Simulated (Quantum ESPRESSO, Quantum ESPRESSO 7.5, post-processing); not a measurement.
**1T-TaSe2, 1 layer: k-mesh convergence**

Which setting serves for 1T-TaSe2, 1 layer? The runs below step through one kind of setting.

Method: plane-wave DFT, PBE, SSSP efficiency pseudopotentials, in Quantum ESPRESSO 7.5.

This is a report of a sequence of runs, with most program output left out.

### 1. The starting structure

The cell holds 3 atoms: 2 Se and 1 Ta. Cell: a = 3.470 Å, b = 3.470 Å, c = 20.768 Å, α = 90.0°, β = 90.0°, γ = 120.0°. It derives from TaSe2. Vacuum lies along c.

### 2. SCF with pw.x: 21×21×1 points

The first run is the reference of the series.

c0.in

```
&control
  prefix = 'c0'
  outdir = './out'
  pseudo_dir = './pseudo'
  calculation = 'scf'
  tprnfor = .true.
/
&system
  ibrav = 0
  nat = 3
  ntyp = 2
  ecutwfc = 45
  ecutrho = 360
  occupations = 'smearing'
  smearing = 'fd'
  degauss = 0.004
  assume_isolated = 'esm'
  esm_bc = 'bc1'
  nspin = 2
  starting_magnetization(2) = 0.17
/
&electrons
  conv_thr = 1e-07
  mixing_beta = 0.4
  electron_maxstep = 120
  mixing_mode = 'local-TF'
/
ATOMIC_SPECIES
  Se  78.9710  Se_pbe_v1.uspp.F.UPF
  Ta  180.9479  Ta_pbe_v1.uspp.F.UPF
CELL_PARAMETERS angstrom
  3.47000000000000 0.00000000000000 0.00000000000000
  -1.73500000000000 3.00510815113200 0.00000000000000
  0.00000000000000 0.00000000000000 20.76768717738969
ATOMIC_POSITIONS crystal
  Se  0.666666666667 0.333333333333 -0.090710321886
  Ta  0.000000000000 0.000000000000 0.000000000000
  Se  0.333333333333 0.666666666667 0.090710321886
K_POINTS automatic
  21 21 1 0 0 0
```

The run is started by

```console
OMP_NUM_THREADS=1 mpirun -n 4 pw.x -nk 4 -in c0.in > c0.out
```

It took 2.3 min on 4 MPI ranks of Arm Neoverse V2, shared host; peak memory 1.5 GiB.

This step gave:

- free energy: -3118.7105 eV
- energy at zero smearing: -3118.6986 eV
- Fermi energy: -4.862 eV
- site moments: -1.00e-4, 0.0012, -1.00e-4 μB
- vacuum line at the lower end of the cell, over the Fermi level: 4.862 eV
- vacuum line at the upper end of the cell, over the Fermi level: 4.861 eV

Electrostatic potential energy of an electron; zero at the Fermi level. Table of potential energy, planar mean by z:

```csv
z (Å),"potential energy, planar mean (eV)"
-10.0,4.86
-9.5,4.86
-9.0,4.86
-8.5,4.86
-8.0,4.86
-7.5,4.86
-7.0,4.86
-6.5,4.86
-6.0,4.86
-5.5,4.86
-5.0,4.86
-4.5,4.84
-4.0,4.78
-3.5,4.49
-3.0,3.17
-2.5,-2.70
-2.0,-13.4
-1.5,-9.18
-1.0,-2.76
-0.5,-5.55
0.0,-6.40
0.5,-5.55
1.0,-2.76
1.5,-9.18
2.0,-13.4
2.5,-2.70
3.0,3.17
3.5,4.49
4.0,4.78
4.5,4.84
5.0,4.86
5.5,4.86
6.0,4.86
6.5,4.86
7.0,4.86
7.5,4.86
8.0,4.86
8.5,4.86
9.0,4.86
9.5,4.86
10.0,4.86
```

The program's own clock; routines nest. Time by routine:

```csv
routine,wall time (s),calls
PWSCF,137.5,1
electrons,133.1,1
c_bands,88.59,20
cegterg,73.99,480
h_psi,59.39,2762
fftw,53.11,55052
vloc_psi,50.23,2762
sum_band,24.57,20
newd,7.83,20
mix_rho,6.64,20
calbec,6.11,3338
v_of_rho,5.74,20
add_vuspsi,4.51,2762
h_psi:calbec,4.45,2762
```

The vacuum levels are read from the outermost 0.7 Å of the cell on either side.

The run needed 19 iterations to bring the estimated error under 1e-07 Ry; the largest force on any atom, held or free, is 2.27 eV/Å, so this geometry is far from relaxed and its levels are not those of the real material. The starting moments died out.

Inside the slab this potential holds the local part of the pseudopotentials, which can be repulsive at the nuclei; only its value in the vacuum has a meaning of its own.

### 3. SCF with pw.x: 15×15×1 points

c1.in is the input of step 2 with these lines changed:

```diff
@@ -1,3 +1,3 @@
 &control
-  prefix = 'c0'
+  prefix = 'c1'
   outdir = './out'
@@ -39,2 +39,2 @@
 K_POINTS automatic
-  21 21 1 0 0 0
+  15 15 1 0 0 0
```

The run is started by

```console
OMP_NUM_THREADS=1 mpirun -n 4 pw.x -nk 4 -in c1.in > c1.out
```

The job ended after 1.8 min (4 MPI ranks; peak memory 1.6 GiB; 7.3 min of CPU time).

Numbers from this step:

* free energy: -3118.7107 eV
* energy at zero smearing: -3118.6992 eV
* Fermi energy: -4.860 eV
* site moments: -1.00e-4, 8.00e-4, -1.00e-4 μB
* vacuum line at the lower end of the cell, over the Fermi level: 4.860 eV
* vacuum line at the upper end of the cell, over the Fermi level: 4.860 eV

The program's own clock; routines nest. Time by routine:

```csv
routine,wall time (s),calls
PWSCF,108.9,1
electrons,105.4,1
c_bands,60.95,22
cegterg,51.76,308
h_psi,41.16,1837
fftw,36.42,37520
vloc_psi,34.83,1837
sum_band,22.07,22
newd,8.69,22
mix_rho,7.51,22
v_of_rho,6.37,22
ffts,4.31,2540
calbec,4.15,2201
add_vuspsi,3.11,1837
```

Counted from each run's own zero (the Fermi level), the vacuum level differs from the first run's by -2 meV.

### 4. SCF with pw.x: 11×11×1 points

c2.in is the input of step 3 with these lines changed:

```diff
@@ -1,3 +1,3 @@
 &control
-  prefix = 'c1'
+  prefix = 'c2'
   outdir = './out'
@@ -39,2 +39,2 @@
 K_POINTS automatic
-  15 15 1 0 0 0
+  11 11 1 0 0 0
```

The run is started by

```console
OMP_NUM_THREADS=1 mpirun -n 4 pw.x -nk 4 -in c2.in > c2.out
```

The job ended after 72 s (4 MPI ranks; peak memory 1.5 GiB).

This step gave:

```
free energy                                                    : -3118.7112 eV
energy at zero smearing                                        : -3118.6991 eV
Fermi energy                                                   : -4.868 eV
site moments                                                   : -2.00e-4, 0.0025, -2.00e-4 μB
vacuum line at the lower end of the cell, over the Fermi level : 4.868 eV
vacuum line at the upper end of the cell, over the Fermi level : 4.868 eV
```

The program's own clock; routines nest. Time by routine:

```csv
routine,wall time (s),calls
PWSCF,71.29,1
electrons,68.29,1
c_bands,31.84,20
cegterg,26.73,160
h_psi,21.31,948
fftw,18.89,19372
vloc_psi,18.05,948
sum_band,16.66,20
newd,7.59,20
mix_rho,6.76,20
v_of_rho,5.72,20
ffts,3.87,2254
fft,2.54,515
calbec,2.15,1140
```

Counted from each run's own zero (the Fermi level), the vacuum level differs from the first run's by +7 meV.

### 5. Ground state: 8×8×1 points

c3.in is the input of step 4 with these lines changed:

```diff
@@ -1,3 +1,3 @@
 &control
-  prefix = 'c2'
+  prefix = 'c3'
   outdir = './out'
@@ -39,2 +39,2 @@
 K_POINTS automatic
-  11 11 1 0 0 0
+  8 8 1 0 0 0
```

The run is started by

```console
OMP_NUM_THREADS=1 mpirun -n 4 pw.x -nk 4 -in c3.in > c3.out
```

Elapsed: 59 s, on 4 MPI ranks; peak memory 1.5 GiB; 3.9 min of CPU time.

Numbers from this step:

- free energy: -3118.7075 eV
- energy at zero smearing: -3118.6954 eV
- Fermi energy: -4.864 eV
- site moments: -1.00e-4, 0.0017, -1.00e-4 μB
- vacuum line at the lower end of the cell, over the Fermi level: 4.864 eV
- vacuum line at the upper end of the cell, over the Fermi level: 4.864 eV

The program's own clock; routines nest. Time by routine:

```csv
routine,wall time (s),calls
PWSCF,58.69,1
electrons,55.99,1
c_bands,20.52,20
cegterg,17.05,100
sum_band,15.42,20
h_psi,13.58,572
fftw,12.07,12302
vloc_psi,11.52,572
newd,7.91,20
mix_rho,6.6,20
v_of_rho,5.8,20
ffts,3.78,2194
fft,2.56,515
init_run,1.59,1
```

Counted from each run's own zero (the Fermi level), the vacuum level differs from the first run's by +2 meV.

### 6. Ground state: 6×6×1 points

c4.in is the input of step 5 with these lines changed:

```diff
@@ -1,3 +1,3 @@
 &control
-  prefix = 'c3'
+  prefix = 'c4'
   outdir = './out'
@@ -39,2 +39,2 @@
 K_POINTS automatic
-  8 8 1 0 0 0
+  6 6 1 0 0 0
```

The run is started by

```console
OMP_NUM_THREADS=1 mpirun -n 4 pw.x -nk 2 -in c4.in > c4.out
```

Wall time 55 s (4 MPI ranks); peak memory 1.2 GiB; 3.6 min of CPU time.

Read from the output:

- energy at zero smearing: -3118.6944 eV
- Fermi energy: -4.751 eV
- vacuum line at the lower end of the cell, over the Fermi level: 4.751 eV
- vacuum line at the upper end of the cell, over the Fermi level: 4.751 eV

The program's own clock; routines nest. Time by routine:

```csv
routine,wall time (s),calls
PWSCF,54.2,1
electrons,52.18,1
c_bands,18.2,24
sum_band,17.7,24
cegterg,16.1,168
h_psi,13.03,891
fftw,11.92,20012
vloc_psi,11.25,891
newd,9.35,24
mix_rho,4.16,24
v_of_rho,3.07,24
ffts,2.29,2772
fft,1.39,615
calbec,1.19,1087
```

Counted from each run's own zero (the Fermi level), the vacuum level differs from the first run's by -110 meV.

### 7. Ground state: 4×4×1 points

c5.in is the input of step 6 with these lines changed:

```diff
@@ -1,3 +1,3 @@
 &control
-  prefix = 'c4'
+  prefix = 'c5'
   outdir = './out'
@@ -39,2 +39,2 @@
 K_POINTS automatic
-  6 6 1 0 0 0
+  4 4 1 0 0 0
```

The run is started by

```console
OMP_NUM_THREADS=1 mpirun -n 4 pw.x -nk 1 -in c5.in > c5.out
```

It took 34 s on 4 MPI ranks; peak memory 1.2 GiB.

This step gave:

| Item | Value |
| --- | --- |
| free energy | -3118.8057 eV |
| energy at zero smearing | -3118.8056 eV |
| Fermi energy | -4.768 eV |
| vacuum line at the lower end of the cell, over the Fermi level | 4.768 eV |
| vacuum line at the upper end of the cell, over the Fermi level | 4.768 eV |

The program's own clock; routines nest. Time by routine:

```csv
routine,wall time (s),calls
PWSCF,32.96,1
electrons,31.37,1
sum_band,13.2,19
c_bands,8.33,19
cegterg,7.94,152
newd,7.22,19
h_psi,6.33,944
fftw,5.74,18554
vloc_psi,5.43,944
mix_rho,1.72,19
v_of_rho,1.27,19
ffts,0.94,2167
init_run,0.82,1
forces,0.6,1
```

Counted from each run's own zero (the Fermi level), the vacuum level differs from the first run's by -94 meV.

### 8. The series side by side

All levels:

```csv
level,vacuum level over the Fermi level (eV),its change from the first (meV),energy from the first (meV an atom),SCF iterations,wall time (s),peak memory (GiB),CPU time (s)
21×21×1 points,4.861,0,0,19,138.1,1.46,551.7
15×15×1 points,4.86,-1.6,-0.191,21,109.5,1.57,437.3
11×11×1 points,4.868,6.5,-0.1714,19,71.84,1.53,286.9
8×8×1 points,4.864,2.3,1.087,19,59.24,1.51,236.5
6×6×1 points,4.751,-110.2,1.395,23,54.75,1.21,218.6
4×4×1 points,4.768,-94,-35.65,18,33.52,1.23,133.7
```

### 9. Outcome

```json
{
 "vacuum level over the Fermi level, 21×21×1 points": "4.861 eV",
 "cheapest step of the main series that, with all steps before it, keeps the vacuum level within 20 meV of the first": "8×8×1 points: +2 meV, 3.9 min of CPU time against 9.2 min",
 "setting with the largest shift of the level": "6×6×1 points: -110 meV"
}
```

What this shows: The cheapest step of the main series that, with all steps before it, keeps the vacuum level within 20 meV of the first is 8×8×1 points: +2 meV, 3.9 min of CPU time against 9.2 min. Over the series the energy moves by up to 35.6 meV an atom and the vacuum level by up to 110 meV. The error doesn't fall steadily with the mesh, as is usual for a Fermi surface. The times come from a shared host and are rough. Peak memory is sampled during the run and can miss the peak. The geometry is as built, not relaxed.

[Logs are printed without paths, hosts, clocks, repeated set-up lines and the standing remarks that a program may print on its own settings, such as how far it seeks lower states.]

[Hosts, paths, dates, database ids (printed as entryN), source tags and the programs' standing remarks are cut or masked in the printed files.]

[Maps of the electrostatic potential energy from the unnamed code leave out the sawtooth potential of an applied field or a dipole correction, so their vacuum need not be flat; planar profiles and work functions include it.]
